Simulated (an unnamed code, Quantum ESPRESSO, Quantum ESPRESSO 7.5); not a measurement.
# Thickness dependence of 1T-PtSe2

What does each added layer of 1T-PtSe2 bring in screening, and what does it do to the gap?

Main program and level: Quantum ESPRESSO 7.5; plane-wave DFT, RPBE, GBRV ultrasoft pseudopotentials made under PBE (geometry by the unnamed code with PAW datasets; geometry under PBE and PBE-D3(BJ)).

**1. The structure**

The cell holds 3 atoms: 2 Se and 1 Pt. Cell: a = 3.750 Å, b = 3.750 Å, c = 19.268 Å, α = 90.0°, β = 90.0°, γ = 120.0°. It derives from PtSe2. Vacuum lies along c.

As a file:

```cif
data_structure
_symmetry_space_group_name_H-M 'P 1'
_symmetry_Int_Tables_number 1
_cell_length_a 3.7500
_cell_length_b 3.7500
_cell_length_c 19.2677
_cell_angle_alpha 90.000
_cell_angle_beta 90.000
_cell_angle_gamma 120.000
_cell_volume 234.65
loop_
_atom_site_label
_atom_site_type_symbol
_atom_site_fract_x
_atom_site_fract_y
_atom_site_fract_z
_atom_site_occupancy
Se1 Se 0.66667 0.33333 0.44115 1
Pt2 Pt 0.00000 0.00000 0.50000 1
Se3 Se 0.33333 0.66667 0.55885 1
```

**2. Geometry from the unnamed code, 1 layer**

The geometry comes first, from a plane-wave PAW code, so that the later runs on this slab share one structure.

The input, input.yaml:

```yaml
crystal:
  lattice:
    - [3.75, 0.0, 0.0]
    - [-1.875, 3.2475952642, 0.0]
    - [0.0, 0.0, 19.2677177955]
  atoms:
    - { symbol: Se, position: [0.6666666667, 0.3333333333, 0.4411524027] }
    - { symbol: Pt, position: [0.0, 0.0, 0.5] }
    - { symbol: Se, position: [0.3333333333, 0.6666666667, 0.5588475973] }
kpoints:
  mp_grid: { grid: [12, 12, 1] }
hamiltonian:
  xc: pbe
scf:
  occupations: { method: fermi_dirac, width: 0.05 }
  convergence: { dr2_threshold: 1.0e-08 }
efield:
  axis: 3
  dipole_correction: true
  ramp_position: 0.97
  ramp_width: 0.04
relax:
  f_tol: 0.01
  cell: { fix: [c, alpha, beta] }
output:
  write_potential: true
  write_density: true
  volumetric_format: npy
```

Run with:

```
> dft run input.yaml --threads 8 --pin off --max-ram 16384MiB --backend cpu --events-out ev --progress --plain --runs-dir out
```

Numbers of over 12 decimals in the logs are rounded to 6 here.

Output:

```text
Warning: relax.cell: scf.convergence.dr2_threshold = 1e-8 eV is looser than the 3e-10 eV advised for a relaxation that steers and ends on the stress (1e-10 eV for each atom of the cell: 3). What an SCF threshold leaves in a stress goes as its square root, and in the free energy as the threshold itself, and one threshold admits the most on a small cell: [figures from the program's tests cut] Set scf.convergence.dr2_threshold to 3e-10 eV or tighter. The threshold is an SCF's pass mark: one that does not reach it within its budget of iterations ends unconverged, or closes short of it on a stop that the run arms, and scf.convergence.dr2_threshold's page says what that costs each kind of run
Engine: dft, aarch64-unknown-linux-gnu
Pseudopotentials: kind: paw
Pseudopotential: Se, paw, valence charge 16, recommended cutoff 420 eV (normal), Se.paw
Pseudopotential: Pt, paw, valence charge 18, recommended cutoff 420 eV (normal), Pt.paw
Functional definition: PBE
  parameter kappa = 0.804
  parameter beta = 0.066725
  exchange = pbe_x(kappa = kappa, mu = beta*pi^2/3)
  correlation = pbe_c(beta = beta)
Crystal: 3 atoms, lattice volume = 234.652 Å³
Basis set: ecut = 420 eV, 4637 PW (Γ), exchange–correlation on 54×54×270 points (8 copies of the dense FFT grid, shifted against one another)
Bands: 30, of which v1, the nominal top of the filled ones, is band 25 counted from 1 (24 counted from 0)
Symmetry: 6 space group operations
k-points: 19 of 144 (time reversal used)
Non-local potential: Se, projectors of the file, l = 0: 2, l = 1: 2, l = 2: 3, l = 3: 1
Non-local potential: Pt, projectors of the file, l = 0: 3, l = 1: 2, l = 2: 2, l = 3: 1
PAW form: soft (Blöchl's): semilocal exchange-correlation on the pseudo side does not see the compensation charge
PAW one-centre angular grid: Se, 590 points (default); XC on 64 Gauss nodes
PAW one-centre angular grid: Pt, 590 points (default); XC on 64 Gauss nodes
Initial density: superposition of atomic densities (neutral atoms: chi_scale 0, normalization atom), corrected by the library's trained network
Initial wavefunctions: pseudopotential atomic-orbital guess
Functional: x = pbe(κ = 0.804, μ = 0.219515), c = pbe(β = 0.066725)
SCF iter   1: F=—  HF=-23461.996061 eV  |F-HF|=—  |Δ(HF+E_count)|=         —  Δρ=1.88e-3  dr2=8.39e-3  ethr=1.77e-3  p=-0.000 e·Å  D=-3.60e-5 V/Å  ΔV_dip=0.00 eV  dr2_dipole=1.77e-8  V_vac-E_F(+/−)=4.91/4.90 eV  ⟨swp⟩=8.2  Hψ=2694  notcnv=0
efield: sawtooth ramp at fractional position 0.9700 (set: `efield.ramp_position`, or a place that a band, a saddle search or an elastic batch's reference lends), width 0.0400; the density the first Hamiltonian is built on has a dipole p = -0.000 e·Å; the dipole correction subtracts the counter field D = -3.60e-5 V/Å, which shifts the + side's vacuum level by +0.00 eV against the − side's; the planar-averaged density in the ramp window peaks in size at 6.7e-6 e/Å³
preconditioner: auto → Resta (q_TF=auto, 2.109 Å⁻¹)  ε∞=2.3  [insulator: Δε(μ)=1.152 eV  Ē_g=9.910 eV  σ=0.050 eV  W_gap=1.00  n_scr=42 (ndim 8)  ℏωp=11.4 eV  f_vac=0.713  D(μ)=0.00/eV (n_scr^D=0)  ε∞_Penn≈2.3  vacuum switching on, ρ_ref=7.1e-3 e/Å³]
SCF iter   2: F=—  HF=-23461.993022 eV  |F-HF|=—  |Δ(HF+E_count)|=   3.04e-3  Δρ=8.32e-4  dr2=1.56e-3  ethr=1.68e-5  p=0.000 e·Å  D=1.04e-5 V/Å  ΔV_dip=-0.00 eV  dr2_dipole=5.70e-8  V_vac-E_F(+/−)=4.88/4.88 eV  ⟨swp⟩=2.2  Hψ=1063  notcnv=0  defer=4
SCF iter   3: F=—  HF=-23461.992983 eV  |F-HF|=—  |Δ(HF+E_count)|=   3.96e-5  Δρ=3.83e-4  dr2=5.80e-4  ethr=3.13e-6  p=-0.000 e·Å  D=-1.29e-4 V/Å  ΔV_dip=0.00 eV  dr2_dipole=1.19e-6  V_vac-E_F(+/−)=4.85/4.85 eV  ⟨swp⟩=2.0  Hψ=848  notcnv=0  defer=4
SCF iter   4: F=—  HF=-23461.992889 eV  |F-HF|=—  |Δ(HF+E_count)|=   9.37e-5  Δρ=1.21e-4  dr2=3.30e-5  ethr=1.16e-6  p=0.000 e·Å  D=7.32e-5 V/Å  ΔV_dip=-0.00 eV  dr2_dipole=4.29e-7  V_vac-E_F(+/−)=4.86/4.86 eV  ⟨swp⟩=2.0  Hψ=724  notcnv=0  defer=4
SCF iter   5: F=—  HF=-23461.992895 eV  |F-HF|=—  |Δ(HF+E_count)|=   6.19e-6  Δρ=3.40e-5  dr2=8.17e-6  ethr=6.60e-8  p=-0.000 e·Å  D=-1.42e-4 V/Å  ΔV_dip=0.00 eV  dr2_dipole=1.43e-6  V_vac-E_F(+/−)=4.86/4.86 eV  ⟨swp⟩=2.5  Hψ=969  notcnv=0  defer=4
SCF iter   6: F=—  HF=-23461.992966 eV  |F-HF|=—  |Δ(HF+E_count)|=   7.08e-5  Δρ=1.95e-5  dr2=2.62e-6  ethr=1.63e-8  p=0.000 e·Å  D=7.86e-5 V/Å  ΔV_dip=-0.00 eV  dr2_dipole=4.70e-7  V_vac-E_F(+/−)=4.86/4.86 eV  ⟨swp⟩=2.0  Hψ=701  notcnv=0  defer=6
SCF iter   7: F=—  HF=-23461.992966 eV  |F-HF|=—  |Δ(HF+E_count)|=   1.17e-7  Δρ=8.53e-6  dr2=2.07e-7  ethr=5.24e-9  p=0.000 e·Å  D=1.71e-5 V/Å  ΔV_dip=-0.00 eV  dr2_dipole=2.30e-8  V_vac-E_F(+/−)=4.86/4.86 eV  ⟨swp⟩=1.9  Hψ=631  notcnv=0  defer=6
SCF iter   8: F=—  HF=-23461.992966 eV  |F-HF|=—  |Δ(HF+E_count)|=   7.27e-8  Δρ=2.11e-6  dr2=1.59e-8  ethr=4.14e-10  p=0.000 e·Å  D=2.63e-6 V/Å  ΔV_dip=-0.00 eV  dr2_dipole=1.95e-9  V_vac-E_F(+/−)=4.86/4.86 eV  ⟨swp⟩=2.0  Hψ=769  notcnv=0  defer=6
SCF iter   9: F=-23461.992966 eV  HF=-23461.992966 eV  |F-HF|=9.90e-10  |Δ(HF+E_count)|=   9.72e-9  Δρ=4.29e-7  dr2=4.87e-10  ethr=2.00e-11  p=-0.000 e·Å  D=-1.79e-6 V/Å  ΔV_dip=0.00 eV  dr2_dipole=3.67e-11  V_vac-E_F(+/−)=4.86/4.86 eV  ⟨swp⟩=9.0  Hψ=3478  notcnv=0
SCF 1 converged in 9 iterations: F = -23461.992966 eV  dr2 = 4.87e-10
  greatest PAW one-centre occupation: 1.000 electrons in one spin orbital (limit 2), on the Pt atom at site 1 (counted from 0), in its partial waves of l = 0
relax step   1: F+E_penalty+E_count = -23461.99296597 eV  Δ(F+E_penalty+E_count) = +0.000e0 eV  max|allowed force component| = 2.195e0 eV/Å  Δτ_max = 0.0000 Å  P = +3.447 GPa  Ω = 234.652 Å³  fix = [c, alpha, beta]  reactions: c +3.400 GPa  (9 SCF iters, accepted)
Crystal: 3 atoms, lattice volume = 237.259 Å³
Initial density: handed on by an earlier stage of this run
Initial wavefunctions: those handed on with the density
iter 1 solved again at ethr=1.33e-4 eV; its pass at ethr=3.10e-3 eV (dr2=6.67e-2 eV) is discarded
SCF iter   1: F=—  HF=-23462.354817 eV  |F-HF|=—  |Δ(HF+E_count)|=         —  Δρ=6.79e-3  dr2=6.77e-2  ethr=1.33e-4  p=0.000 e·Å  D=1.95e-5 V/Å  ΔV_dip=-0.00 eV  dr2_dipole=2.90e-9  V_vac-E_F(+/−)=5.14/5.14 eV  ⟨swp⟩=1.7  Hψ=3235  notcnv=0
[...]
SCF iter   5: F=—  HF=-23462.359221 eV  |F-HF|=—  |Δ(HF+E_count)|=   6.16e-5  Δρ=1.24e-5  dr2=5.17e-7  ethr=1.54e-8  p=-0.000 e·Å  D=-6.03e-6 V/Å  ΔV_dip=0.00 eV  dr2_dipole=3.25e-8  V_vac-E_F(+/−)=5.00/5.00 eV  ⟨swp⟩=2.0  Hψ=779  notcnv=0
SCF iter   6: F=—  HF=-23462.359221 eV  |F-HF|=—  |Δ(HF+E_count)|=   4.84e-7  Δρ=9.89e-6  dr2=1.69e-6  ethr=1.03e-9  p=0.000 e·Å  D=6.65e-5 V/Å  ΔV_dip=-0.00 eV  dr2_dipole=3.97e-7  V_vac-E_F(+/−)=5.00/5.00 eV  ⟨swp⟩=2.0  Hψ=764  notcnv=0
SCF iter   7: F=—  HF=-23462.359221 eV  |F-HF|=—  |Δ(HF+E_count)|=   1.20e-7  Δρ=2.77e-6  dr2=6.18e-8  ethr=1.03e-9  p=0.000 e·Å  D=3.74e-7 V/Å  ΔV_dip=-0.00 eV  dr2_dipole=1.16e-8  V_vac-E_F(+/−)=5.00/5.00 eV  ⟨swp⟩=2.0  Hψ=693  notcnv=0
SCF iter   8: F=-23462.359221 eV  HF=-23462.359221 eV  |F-HF|=4.54e-9  |Δ(HF+E_count)|=   2.14e-8  Δρ=8.33e-7  dr2=2.07e-9  ethr=2.00e-11  p=0.000 e·Å  D=8.97e-6 V/Å  ΔV_dip=-0.00 eV  dr2_dipole=1.60e-10  V_vac-E_F(+/−)=5.00/5.00 eV  ⟨swp⟩=7.4  Hψ=3609  notcnv=0
SCF 3 converged in 8 iterations: F = -23462.359221 eV  dr2 = 2.07e-9
relax step   3: F+E_penalty+E_count = -23462.35922120 eV  Δ(F+E_penalty+E_count) = -1.391e-2 eV  max|allowed force component| = 5.413e-2 eV/Å  Δτ_max = 0.0204 Å  P = -0.152 GPa  Ω = 235.460 Å³  energy of the carried Pulay correction = -4.518e-5 eV  fix = [c, alpha, beta]  reactions: c -0.095 GPa  (8 SCF iters, accepted)
[...]
relax step   4: F+E_penalty+E_count = -23462.35987478 eV  Δ(F+E_penalty+E_count) = -6.536e-4 eV  max|allowed force component| = 5.765e-3 eV/Å  Δτ_max = 0.0012 Å  P = +0.003 GPa  Ω = 234.505 Å³  energy of the carried Pulay correction = +8.210e-6 eV  fix = [c, alpha, beta]  reactions: c +0.011 GPa  (8 SCF iters, accepted)
Initial wavefunctions: pseudopotential atomic-orbital guess (no wavefunctions were taken with the density)
iter 1 solved again at ethr=3.00e-7 eV; its pass at ethr=3.10e-3 eV (dr2=1.50e-4 eV) is discarded
SCF iter   1: F=—  HF=-23462.359794 eV  |F-HF|=—  |Δ(HF+E_count)|=         —  Δρ=1.30e-6  dr2=4.81e-9  ethr=3.00e-7  p=0.000 e·Å  D=1.16e-5 V/Å  ΔV_dip=-0.00 eV  dr2_dipole=4.32e-10  V_vac-E_F(+/−)=5.00/5.00 eV  ⟨swp⟩=4.0  Hψ=4226  notcnv=0
efield: sawtooth ramp at fractional position 0.9700 (set: `efield.ramp_position`, or a place that a band, a saddle search or an elastic batch's reference lends), width 0.0400; the density the first Hamiltonian is built on has a dipole p = 0.000 e·Å; the dipole correction subtracts the counter field D = 1.16e-5 V/Å, which shifts the + side's vacuum level by -0.00 eV against the − side's; the planar-averaged density in the ramp window peaks in size at 1.0e-5 e/Å³
eigensolver tolerance schedule: the retry pair's looser diagonalisation over-reported the residual by 31204.79 of it (diagonalisation noise at an unbounded share of the residual, at the tolerance the schedule requests for it); recorded, not acted on — ethr = c·dr2/N_el stays at c = 1.0e-1
preconditioner: auto → Resta (q_TF=auto, 2.109 Å⁻¹)  ε∞=2.5  [insulator: Δε(μ)=1.407 eV  Ē_g=9.291 eV  σ=0.050 eV  W_gap=1.00  n_scr=42 (ndim 8)  ℏωp=11.4 eV  f_vac=0.696  D(μ)=0.00/eV (n_scr^D=0)  ε∞_Penn≈2.5  vacuum switching on, ρ_ref=6.3e-3 e/Å³]
SCF iter   2: F=—  HF=-23462.359866 eV  |F-HF|=—  |Δ(HF+E_count)|=   7.15e-5  Δρ=1.10e-6  dr2=8.50e-9  ethr=9.62e-12  p=0.000 e·Å  D=6.23e-6 V/Å  ΔV_dip=-0.00 eV  dr2_dipole=1.72e-9  V_vac-E_F(+/−)=5.00/5.00 eV  ⟨swp⟩=15.5  Hψ=4798  notcnv=0
SCF iter   3: F=-23462.359866 eV  HF=-23462.359866 eV  |F-HF|=8.77e-10  |Δ(HF+E_count)|=  7.31e-10  Δρ=7.08e-7  dr2=1.20e-9  ethr=9.62e-12  p=0.000 e·Å  D=1.11e-5 V/Å  ΔV_dip=-0.00 eV  dr2_dipole=1.56e-10  V_vac-E_F(+/−)=5.00/5.00 eV  ⟨swp⟩=6.8  Hψ=3150  notcnv=0
SCF 5 converged in 3 iterations: F = -23462.359866 eV  dr2 = 1.20e-9
relax step   5: F+E_penalty+E_count = -23462.35986592 eV  Δ(F+E_penalty+E_count) = +8.863e-6 eV  max|allowed force component| = 5.769e-3 eV/Å  Δτ_max = 0.0000 Å  P = +0.003 GPa  Ω = 234.505 Å³  fix = [c, alpha, beta]  reactions: c +0.010 GPa  stress off target by 1.22e-3 GPa on what of the cell is left free  SCF on the basis re-selected at this cell (its energy is not comparable with the rows above)  (3 SCF iters)
basis re-selected at this cell: Δ(F+E_penalty+E_count) = +8.863e-6 eV, ΔP = -0.001 GPa vs the last step (what re-selecting the basis moved, of the pressure what is left beyond the Pulay correction that the steps carried, after the strain that the cell walked since its last selection, with what the two solves' SCF thresholds leave and, on support functions, any second-order correction that the steps lacked; it is no m [...]
WARN: The output density's exchange-correlation potential varies sharply where the density is thin. Do not read a vacuum level from v_tot or v_xc, or from such a field of the output density. On a cell that repeats whose density bears no net charge and no dipole along the vacuum's axis use v_es (v_loc + v_h of the components); under efield.dipole_correction with no amplitude use v_es + v_field, which holds any externa [...]
SCF converged after 3 iterations
Free energy (F): -23462.359866 eV
Harris-Foulkes:  -23462.359866 eV  (|F-HF|=8.77e-10)
Internal energy: -23462.359866 eV  (E = F + TS)
E sigma→0 (E₀):  -23462.359866 eV
Entropy (-TS):   -0.000000 eV (-0.000 meV/atom)
Fermi energy:    -0.358097 eV
Dipole field:    D = -0.000004 V/Å  (p = -0.000006 e·Å, saw-weighted, corrected)
Work function:   Φ+ = 4.9961 eV   Φ− = 4.9960 eV
Levels:          The Fermi level and band energies are counted from a zero that moves with the ramp; work functions are not
--- Per-component energies (eV) ---
  E_band       = -1614.692637
  E_kinetic    = 872.325532
  E_local      = -44211.043521  (includes V_loc(G=0)·N_el)
  E_nonlocal   = -990.869317
  E_hartree    = 21533.015059
  E_xc         = -469.372789
  E_vxc        = -498.064050  (∫ρ·V_xc dr)
  E_paw        = -13277.741843  (= ΣΔE_a)
  E_vpaw       = 146.931924  (= ΣTr[D̂ρ^β])
  E_aug_tail   = -0.001007  (compensation charges beyond the density's cutoff)
  E_efield     = 0.000000  (sawtooth field / dipole correction)
  E_vefield    = 0.000043  (∫n·V_field dr)
  E_ewald      = 13081.328019
  E_smearing   = -0.000000  (= −TS)
  E_closure    = 0.000000  (closes the sum)
  Σ components = -23462.359866   (vs F -23462.359866, Δ=0.00e0)
--- Forces (eV/Å), atoms counted from 1 ---
  atom   1  Se     0.00000000    -0.00000000    -0.00575733
  atom   2  Pt    -0.00000000    -0.00000000    -0.00001072
  atom   3  Se     0.00000000     0.00000000     0.00576937
  max |Σ_I F_I| component: 1.31e-6 eV/Å
--- Stress (GPa, compression-positive) ---
       -0.001224       0.000000       0.000000
       -0.000000      -0.001224       0.000000
        0.000000       0.000000       0.010251
  P = ⅓ Tr σ = 0.0026 GPa (0.026 kbar)
--- Band table (eV; the first three rows and the last of 19) ---
  k-point 0: bands = [... 21 lower, -2.2746, -1.6387, -1.0969, -1.0969, 1.8624, 1.8624, 3.4288, 4.2061, ... 1 higher]
  k-point 1: bands = [... 21 lower, -2.5303, -1.5105, -1.1321, -1.0947, 1.3817, 1.7528, 3.6904, 4.3453, ... 1 higher]
  k-point 2: bands = [... 21 lower, -2.9872, -1.2821, -1.2271, -1.1687, 0.5717, 1.5554, 4.2439, 4.6225, ... 1 higher]
  k-point 18: bands = [... 21 lower, -3.5466, -3.2479, -2.0293, -2.0293, 0.7263, 0.7263, 5.0174, 7.0874, ... 1 higher]
--- Relaxed structure (4 steps of the walk, 4 accepted, 1 SCFs on fresh bases) ---
  F+E_penalty+E_count = -23462.35986592 eV   max|allowed force component| = 5.769e-3 eV/Å   (the final SCF, on the basis selected at the relaxed cell)
  cell:  # Å, volume = 234.5049 Å³
    - [3.748828, 0, 0]
    - [-1.874414, 3.246580, 0]
    - [0, 0, 19.2677177955]
  atoms:
    - { symbol: Se, position: [0.666667, 0.333333, 0.432158] }
    - { symbol: Pt, position: [0, 0, 0.500000] }
    - { symbol: Se, position: [0.333333, 0.666667, 0.567842] }
```

The job ended after 8.6 s (8 threads of Arm Neoverse V1, shared host; peak memory 0.71 GiB).

Relaxation path:

```csv
step,energy less that of the first step (eV),largest force component (eV/Å),pressure (GPa),volume (Å³)
1,0.0000,2.1954,3.45,234.65
2,-0.3523,0.3563,-0.72,237.26
3,-0.3663,0.0541,-0.15,235.46
4,-0.3669,0.0058,0.00,234.50
5*,-0.3669,0.0058,0.00,234.50
```

Relaxation steps marked * repeat the geometry before them on a plane-wave basis chosen anew for their cell, so energy and pressure can jump there.

Forces are held to the 6 operations that the run works with; a distortion that breaks them can't arise in this run.

```csv
cell as run,before,after,change
a (Å),3.750,3.749,-0.0 %
b (Å),3.750,3.749,-0.0 %
```

The atoms that moved most (Å, along periodic axes as changes of fractional coordinates times the final cell, across vacuum about the mean position):

```
atom     dx     dy      dz  length
 Se1  0.000  0.000  -0.173   0.173
 Se3  0.000  0.000   0.173   0.173
```

Final coordinates:

```xyz
3
Lattice="3.7488 0.0000 0.0000 -1.8744 3.2466 0.0000 0.0000 0.0000 19.2677" Properties=species:S:1:pos:R:3
Se    1.8744    1.0822    8.3267
Pt    0.0000    0.0000    9.6339
Se    0.0000    2.1644   10.9410
```

Read from the output:

* free energy: -23462.3599 eV
* Fermi energy: -0.3581 eV
* gap by band count: 1.407 eV
* symmetry operations: 6
* dipole along the normal: -5.76e-6 e·Å
* vacuum level at the upper face over a Fermi level inside the gap: 4.996 eV
* vacuum level at the lower face over a Fermi level inside the gap: 4.996 eV

[end of part 1 of 7]

[Logs are printed without paths, hosts, clocks, repeated set-up lines and the standing remarks that a program may print on its own settings, such as how far it seeks lower states.]

[Hosts, paths, dates, database ids (printed as entryN), source tags and the programs' standing remarks are cut or masked in the printed files.]

[Maps of the electrostatic potential energy from the unnamed code leave out the sawtooth potential of an applied field or a dipole correction, so their vacuum need not be flat; planar profiles and work functions include it.]
